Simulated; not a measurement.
Computed results, one entry a study.

**Bi3Ir: relaxing a made-up structure**

It takes space group I4/mmm (No. 139, tetragonal). The conventional cell has a = 4.797 Å, b = 4.797 Å, c = 8.683 Å, α = 90.00°, β = 90.00°, γ = 90.00°. Nearest to Bi lie 4 Ir at 3.24 Å and 8 Bi at 3.24 to 3.39 Å. Nearest to Bi lie 8 Bi at 3.24 Å and 4 Ir at 3.39 Å. Ir has 12 Bi at 3.24 to 3.39 Å nearest. Farther neighbours are not listed.

| Item | Value |
| --- | --- |
| method | DFT, r2SCAN, plane-wave PAW, files of the set soft_1, scalar-relativistic, no spin, cell and ions relaxed at zero pressure; PAW set soft_1 (and 1 further level or step) |
| program | unnamed code |
| settings of one run | cutoff 500 eV, 8×8×8 k-mesh, Fermi-Dirac occupations, smearing width 0.05 eV, PAW set soft 1 |
| cost | 2 runs, 56 s in all on 4 threads of Arm Neoverse V2, shared host (the runs of this entry) |
| notes | Bands cross the Fermi level, so it is a metal or semimetal at this level. Spin-orbit coupling is left out, which can matter for elements this heavy. The runs have no spin, and magnetism wasn’t tested. |
| space group, relaxed | I4/mmm |
| conventional cell | a = 4.797, b = 4.797, c = 8.683 Å; α = 90.0°, β = 90.0°, γ = 90.0° |
| volume per atom | 24.98 Å³ (guess 28.80) |

Bi3Ir relaxes to I4/mmm with a = 4.797, b = 4.797 and c = 8.683 Å. The guessed volume was 15 % too large.

[Hosts, paths, dates, database ids (printed as entryN), source tags and the programs' standing remarks are cut or masked in the printed files.]
